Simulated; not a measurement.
# How the conductance of ZrC/GaN/ZrC changes with thickness, part 2 of 5

Aim: the conductance of ZrC/GaN/ZrC junctions as the barrier thickens. Both electrodes are ZrC rock salt(001); the barrier is GaN zinc blende(001) (Ga and Ga faces). In the first transport cell, after relaxation, the nearest pair of electrode and barrier is C–Ga at 2.93 Å, at a slant, at the lower face and C–Ga at 2.44 Å, at a slant, at the upper one. All share a net of side 3.33 Å, which strains the lower electrode by +0.0 % and the barrier by +3.5 %, against typed lattice constants near PBE's. The first steps treat the bulk electrodes alone.

PBE DFT, plane waves, PAW files (the session's first sound run).

So far. Step 2 (Layer spacing of the electrode): Little changed from the start: no atom moved by 0.005 Å and no cell edge by 0.1 %.

## 3. Relaxation

System of this step: ZrC/GaN/ZrC. The cell holds 25 atoms: 8 C, 8 Zr, 5 Ga and 4 N. Its edges and angles: a = 3.330 Å, b = 3.330 Å, c = 44.047 Å, α = 90.0°, β = 90.0°, γ = 90.0°. Vacuum lies along c.

Tunnelling depends exponentially on distance, so the interfaces are relaxed first. A short slab in vacuum serves: only the barrier and the layers next to it are taken over, and later cells can add or drop layers in the barrier's middle. The dipole correction removes the field that unlike faces would set up across the vacuum.

Contents of input.yaml:

```yaml
crystal:
  lattice:
    - [3.33, 0.0, 0.0]
    - [0.0, 3.33, 0.0]
    - [0.0, 0.0, 44.0474579167]
  atoms:
    - { symbol: C, position: [0.5, 0.5, 0.181622286] }
    - { symbol: Zr, position: [0.0, 0.0, 0.181622286] }
    - { symbol: C, position: [0.0, 0.0, 0.235092661] }
    - { symbol: Zr, position: [0.5, 0.5, 0.235092661] }
    - { symbol: C, position: [0.5, 0.5, 0.288563036] }
    - { symbol: Zr, position: [0.0, 0.0, 0.288563036] }
    - { symbol: C, position: [0.0, 0.0, 0.342033411] }
    - { symbol: Zr, position: [0.5, 0.5, 0.342033411] }
    - { symbol: Ga, position: [0.5, 0.0, 0.3992344077] }
    - { symbol: "N", position: [0.0, 0.0, 0.4244258058] }
    - { symbol: Ga, position: [0.0, 0.5, 0.4496172039] }
    - { symbol: "N", position: [0.5, 0.5, 0.4748086019] }
    - { symbol: Ga, position: [0.5, 0.0, 0.5] }
    - { symbol: "N", position: [0.0, 0.0, 0.5251913981] }
    - { symbol: Ga, position: [0.0, 0.5, 0.5503827961] }
    - { symbol: "N", position: [0.5, 0.5, 0.5755741942] }
    - { symbol: Ga, position: [0.5, 0.0, 0.6007655923] }
    - { symbol: C, position: [0.0, 0.0, 0.657966589] }
    - { symbol: Zr, position: [0.5, 0.5, 0.657966589] }
    - { symbol: C, position: [0.5, 0.5, 0.711436964] }
    - { symbol: Zr, position: [0.0, 0.0, 0.711436964] }
    - { symbol: C, position: [0.0, 0.0, 0.764907339] }
    - { symbol: Zr, position: [0.5, 0.5, 0.764907339] }
    - { symbol: C, position: [0.5, 0.5, 0.818377714] }
    - { symbol: Zr, position: [0.0, 0.0, 0.818377714] }
kpoints:
  mp_grid: { grid: [8, 8, 1] }
scf:
  occupations: { method: fermi_dirac, width: 0.1 }
  max_iter: 150
hamiltonian:
  xc: pbe
efield:
  axis: 3
  dipole_correction: true
relax:
  f_tol: 0.04
  max_steps: 60
output:
  forces: true
```

The run is started by

```bash
dft run input.yaml --threads 4 --pin off --max-ram 10240MiB --backend cpu --events-out ev --progress --plain --runs-dir out
```

Numbers of over 12 decimals in the logs are rounded to 6 here.

What it wrote:

```text
[...]
Crystal: 25 atoms, lattice volume = 488.438 Å³
Basis set: ecut = 420 eV, 9627 PW (Γ), exchange–correlation on 48×48×600 points (8 copies of the dense FFT grid, shifted against one another)
Bands: 132, of which v1, the nominal top of the filled ones, is band 107 counted from 1 (106 counted from 0)
Symmetry: 4 space group operations
[...]
k-points: 25 of 64
[...]
SCF iter   1: F=—  HF=-55940.741414 eV  |F-HF|=—  |Δ(HF+E_count)|=         —  Δρ=4.97e-3  dr2=6.33e0  ethr=1.77e-3  p=0.022 e·Å  D=8.10e-3 V/Å  ΔV_dip=-0.36 eV  dr2_dipole=2.33e0  V_vac-E_F(+/−)=3.17/3.53 eV  ⟨swp⟩=7.4  Hψ=14535  notcnv=0  defer=43
efield: sawtooth ramp at fractional position 0.9500 (placed from the atoms, in the widest stretch of the axis that holds none; the zero of the levels goes with the place), width 0.1000; the density the first Hamiltonian is built on has a dipole p = 0.022 e·Å; the dipole correction subtracts the counter field D = 8.10e-3 V/Å, which shifts the + side's vacuum level by -0.36 eV against the − side's; the planar-averaged density in the ramp window peaks in size at 1.8e-5 e/Å³
[...]
SCF iter   2: F=—  HF=-55940.639360 eV  |F-HF|=—  |Δ(HF+E_count)|=   1.02e-1  Δρ=3.47e-3  dr2=1.48e0  ethr=1.77e-3  p=-0.006 e·Å  D=-2.19e-3 V/Å  ΔV_dip=0.10 eV  dr2_dipole=2.19e-1  V_vac-E_F(+/−)=3.80/3.71 eV  ⟨swp⟩=2.2  Hψ=4074  notcnv=0  defer=128
[...]
SCF iter   6: F=-55940.601434 eV  HF=-55940.601467 eV  |F-HF|=3.30e-5  |Δ(HF+E_count)|=   9.03e-6  Δρ=4.24e-5  dr2=3.13e-5  ethr=1.88e-8  p=-0.001 e·Å  D=-5.50e-4 V/Å  ΔV_dip=0.02 eV  dr2_dipole=9.20e-6  V_vac-E_F(+/−)=3.65/3.62 eV  ⟨swp⟩=3.1  Hψ=12874  notcnv=0
WARN: efield: at this solve's end the planar-averaged density reaches 1.17e-5 e/Å³ inside the ramp window [0.9273, 0.0727] (bound 1e-5 e/Å³); the window's nearer edge stands 4.80 Å from this solve's nearest atom along the axis. Its work functions, free energy, forces, stress, dipole, levels and responses can be off, and this figure does not tell by how much. A short vacuum, a low `basis.ecutwfc` or `basis.ecutrho_ratio` and negative occupations (`scf.occupations.method`) can put density there. See the manual's quickstart, § The vacuum guard
SCF 1 converged in 6 iterations: F = -55940.601434 eV  dr2 = 3.13e-5
[...]
relax step   1: F+E_penalty+E_count = -55940.60143412 eV  Δ(F+E_penalty+E_count) = +0.000e0 eV  max|allowed force component| = 1.193e0 eV/Å  Δτ_max = 0.0000 Å  (6 SCF iters, dr2 threshold 4.00e-5 eV, accepted)
[...]
SCF iter   1: F=—  HF=-55940.753196 eV  |F-HF|=—  |Δ(HF+E_count)|=         —  Δρ=8.78e-3  dr2=2.09e0  ethr=9.73e-4  p=-0.001 e·Å  D=-5.51e-4 V/Å  ΔV_dip=0.02 eV  dr2_dipole=7.97e-3  V_vac-E_F(+/−)=3.68/3.65 eV  ⟨swp⟩=1.0  Hψ=10922  notcnv=0  defer=193
efield: sawtooth ramp at fractional position 0.9500 (handed on by an earlier solve), width 0.1000; the density the first Hamiltonian is built on has a dipole p = -0.001 e·Å; the dipole correction subtracts the counter field D = -5.51e-4 V/Å, which shifts the + side's vacuum level by +0.02 eV against the − side's; the planar-averaged density in the ramp window peaks in size at 6.3e-6 e/Å³
[...]
SCF iter   2: F=—  HF=-55940.749808 eV  |F-HF|=—  |Δ(HF+E_count)|=   3.39e-3  Δρ=6.25e-3  dr2=4.66e-1  ethr=9.73e-4  p=0.001 e·Å  D=2.87e-4 V/Å  ΔV_dip=-0.01 eV  dr2_dipole=3.04e-2  V_vac-E_F(+/−)=4.21/4.23 eV  ⟨swp⟩=3.0  Hψ=4658  notcnv=0  defer=194
[...]
SCF iter   6: F=-55940.664041 eV  HF=-55940.664062 eV  |F-HF|=2.11e-5  |Δ(HF+E_count)|=   6.71e-6  Δρ=4.68e-5  dr2=3.26e-5  ethr=4.18e-8  p=-0.000 e·Å  D=-1.63e-4 V/Å  ΔV_dip=0.01 eV  dr2_dipole=6.19e-7  V_vac-E_F(+/−)=4.30/4.30 eV  ⟨swp⟩=3.0  Hψ=13159  notcnv=0
SCF 2 converged in 6 iterations: F = -55940.664041 eV  dr2 = 3.26e-5
relax step   2: F+E_penalty+E_count = -55940.66404096 eV  Δ(F+E_penalty+E_count) = -6.261e-2 eV  max|allowed force component| = 1.478e0 eV/Å  Δτ_max = 0.1946 Å  (6 SCF iters, dr2 threshold 8.90e-5 eV, accepted)
[...]
SCF iter   6: F=-55940.884902 eV  HF=-55940.884932 eV  |F-HF|=3.00e-5  |Δ(HF+E_count)|=   1.56e-5  Δρ=5.75e-5  dr2=4.07e-5  ethr=4.69e-8  p=-0.001 e·Å  D=-4.06e-4 V/Å  ΔV_dip=0.02 eV  dr2_dipole=1.23e-6  V_vac-E_F(+/−)=4.02/4.00 eV  ⟨swp⟩=3.3  Hψ=13441  notcnv=0
SCF 3 converged in 6 iterations: F = -55940.884902 eV  dr2 = 4.07e-5
relax step   3: F+E_penalty+E_count = -55940.88490180 eV  Δ(F+E_penalty+E_count) = -2.209e-1 eV  max|allowed force component| = 6.627e-1 eV/Å  Δτ_max = 0.1906 Å  (6 SCF iters, dr2 threshold 1.00e-4 eV, accepted)
[...]
relax step   4: F+E_penalty+E_count = -55940.92830981 eV  Δ(F+E_penalty+E_count) = -4.341e-2 eV  max|allowed force component| = 4.256e-1 eV/Å  Δτ_max = 0.0767 Å  (5 SCF iters, dr2 threshold 8.82e-5 eV, accepted)
[...]
relax step   5: F+E_penalty+E_count = -55940.97280114 eV  Δ(F+E_penalty+E_count) = -4.449e-2 eV  max|allowed force component| = 2.801e-1 eV/Å  Δτ_max = 0.1844 Å  (6 SCF iters, dr2 threshold 3.64e-5 eV, accepted)
[...]
relax step   6: F+E_penalty+E_count = -55940.99272404 eV  Δ(F+E_penalty+E_count) = -1.992e-2 eV  max|allowed force component| = 1.669e-1 eV/Å  Δτ_max = 0.1188 Å  (6 SCF iters, dr2 threshold 3.24e-5 eV, accepted)
[...]
relax step   7: F+E_penalty+E_count = -55941.00457834 eV  Δ(F+E_penalty+E_count) = -1.185e-2 eV  max|allowed force component| = 3.810e-2 eV/Å  Δτ_max = 0.0662 Å  (6 SCF iters, dr2 threshold 9.88e-6 eV, accepted)
[...]
SCF iter   4: F=-55941.004581 eV  HF=-55941.004581 eV  |F-HF|=5.07e-9  |Δ(HF+E_count)|=   2.15e-8  Δρ=7.82e-7  dr2=7.53e-9  ethr=4.69e-11  p=-0.005 e·Å  D=-1.79e-3 V/Å  ΔV_dip=0.08 eV  dr2_dipole=1.65e-10  V_vac-E_F(+/−)=4.01/3.93 eV  ⟨swp⟩=4.7  Hψ=10801  notcnv=0
SCF 8 converged in 4 iterations: F = -55941.004581 eV  dr2 = 7.53e-9
relax step   8: F+E_penalty+E_count = -55941.00458111 eV  Δ(F+E_penalty+E_count) = -2.766e-6 eV  max|allowed force component| = 3.811e-2 eV/Å  Δτ_max = 0.0000 Å  (4 SCF iters, accepted)
SCF converged after 4 iterations
Free energy (F): -55941.004581 eV
[...]
Internal energy: -55940.822994 eV  (E = F + TS)
E sigma→0 (E₀):  -55940.913788 eV
Entropy (-TS):   -0.181587 eV (-7.263 meV/atom)
Fermi energy:    7.514350 eV
Dipole field:    D = -0.001799 V/Å  (p = -0.004856 e·Å, saw-weighted, corrected)
Work function:   Φ+ = 4.0135 eV   Φ− = 3.9342 eV
Levels:          The Fermi level and band energies are counted from a zero that moves with the ramp; work functions are not
[...]
--- Forces (eV/Å), atoms counted from 1 ---
  atom   1  C      0.00000000     0.00000000    -0.01694349
  atom   2  Zr     0.00000000     0.00000000     0.01565042
  atom   3  C      0.00000000     0.00000000     0.00524464
  atom   4  Zr     0.00000000     0.00000000    -0.00668971
  atom   5  C      0.00000000     0.00000000    -0.01004902
  atom   6  Zr     0.00000000     0.00000000     0.00182352
  atom   7  C      0.00000000     0.00000000    -0.02063256
  atom   8  Zr     0.00000000     0.00000000     0.03580548
  atom   9  Ga     0.00000000     0.00000000    -0.00804253
  atom  10  N      0.00000000     0.00000000    -0.03101602
  atom  11  Ga     0.00000000     0.00000000     0.00975283
  atom  12  N      0.00000000     0.00000000     0.00444793
  atom  13  Ga     0.00000000     0.00000000    -0.01937112
  atom  14  N      0.00000000     0.00000000     0.03810890
  atom  15  Ga     0.00000000     0.00000000    -0.00309130
  atom  16  N      0.00000000     0.00000000     0.00467922
  atom  17  Ga     0.00000000     0.00000000    -0.01847238
  atom  18  C      0.00000000     0.00000000    -0.02978104
  atom  19  Zr     0.00000000     0.00000000     0.02189480
  atom  20  C      0.00000000     0.00000000     0.02664025
  atom  21  Zr     0.00000000     0.00000000     0.01216327
  atom  22  C      0.00000000     0.00000000    -0.02274219
  atom  23  Zr     0.00000000     0.00000000     0.00299929
  atom  24  C      0.00000000     0.00000000     0.02511263
  atom  25  Zr     0.00000000     0.00000000    -0.01747494
  max |Σ_I F_I| component: 1.69e-5 eV/Å
--- Relaxed structure (8 steps of the walk, 8 accepted, 0 SCFs on fresh bases) ---
  F+E_penalty+E_count = -55941.00458111 eV   max|allowed force component| = 3.811e-2 eV/Å
  atoms:
    - { symbol: C, position: [0.5, 0.5, 0.187599] }
    - { symbol: Zr, position: [0.0, 0.0, 0.189328] }
    - { symbol: C, position: [0.0, 0.0, 0.240432] }
    - { symbol: Zr, position: [0.5, 0.5, 0.241067] }
    - { symbol: C, position: [0.5, 0.5, 0.294252] }
    - { symbol: Zr, position: [0.0, 0.0, 0.293721] }
    - { symbol: C, position: [0.0, 0.0, 0.347501] }
    - { symbol: Zr, position: [0.5, 0.5, 0.346090] }
    - { symbol: Ga, position: [0.5, 0.0, 0.402310] }
    - { symbol: N, position: [0.0, 0.0, 0.429253] }
    - { symbol: Ga, position: [0.0, 0.5, 0.452933] }
    - { symbol: N, position: [0.5, 0.5, 0.478759] }
    - { symbol: Ga, position: [0.5, 0.0, 0.502596] }
    - { symbol: N, position: [0.0, 0.0, 0.528390] }
    - { symbol: Ga, position: [0.0, 0.5, 0.552276] }
    - { symbol: N, position: [0.5, 0.5, 0.578228] }
    - { symbol: Ga, position: [0.5, 0.0, 0.602968] }
    - { symbol: C, position: [0.0, 0.0, 0.643567] }
    - { symbol: Zr, position: [0.5, 0.5, 0.652928] }
    - { symbol: C, position: [0.5, 0.5, 0.702583] }
    - { symbol: Zr, position: [0.0, 0.0, 0.703985] }
    - { symbol: C, position: [0.0, 0.0, 0.756272] }
    - { symbol: Zr, position: [0.5, 0.5, 0.755980] }
    - { symbol: C, position: [0.5, 0.5, 0.809573] }
    - { symbol: Zr, position: [0.0, 0.0, 0.807411] }
```

It took 5.4 min on 4 threads of Arm Neoverse V1, shared host; peak memory 2.3 GiB.

This run has no spin polarisation although its electron count is odd.

Step by step:

```
step  energy less that of the first step (eV)  largest force component (eV/Å)
   1                                   0.0000                          1.1933
   2                                  -0.0626                          1.4783
   3                                  -0.2835                          0.6627
   4                                  -0.3269                          0.4256
   5                                  -0.3714                          0.2801
   6                                  -0.3913                          0.1669
   7                                  -0.4031                          0.0381
   8                                  -0.4031                          0.0381
```

Forces are held to the 4 operations that the run works with; a distortion that breaks them can't arise in this run.

The atoms that moved most (Å):

```
atom     dx     dy      dz  length
 C18  0.000  0.000  -0.634   0.634
Zr25  0.000  0.000  -0.483   0.483
Zr23  0.000  0.000  -0.393   0.393
 C20  0.000  0.000  -0.390   0.390
 C24  0.000  0.000  -0.388   0.388
 C22  0.000  0.000  -0.380   0.380
 Zr2  0.000  0.000   0.339   0.339
Zr21  0.000  0.000  -0.328   0.328
```

Numbers from this step:

| Property | Result |
| --- | --- |
| free energy | -55941.0046 eV |
| Fermi energy | 7.514 eV |

The largest force component on a free atom ends at 0.038 eV/Å. At one or more of this run's solves the program warned of density in the dipole ramp over its bound, where dipole, forces and levels can be off.

(Continued in part 3 of 5.)

[Logs are printed without paths, hosts, clocks, repeated set-up lines and the standing remarks that a program may print on its own settings, such as how far it seeks lower states.]

[Hosts, paths, dates, database ids (printed as entryN), source tags and the programs' standing remarks are cut or masked in the printed files.]
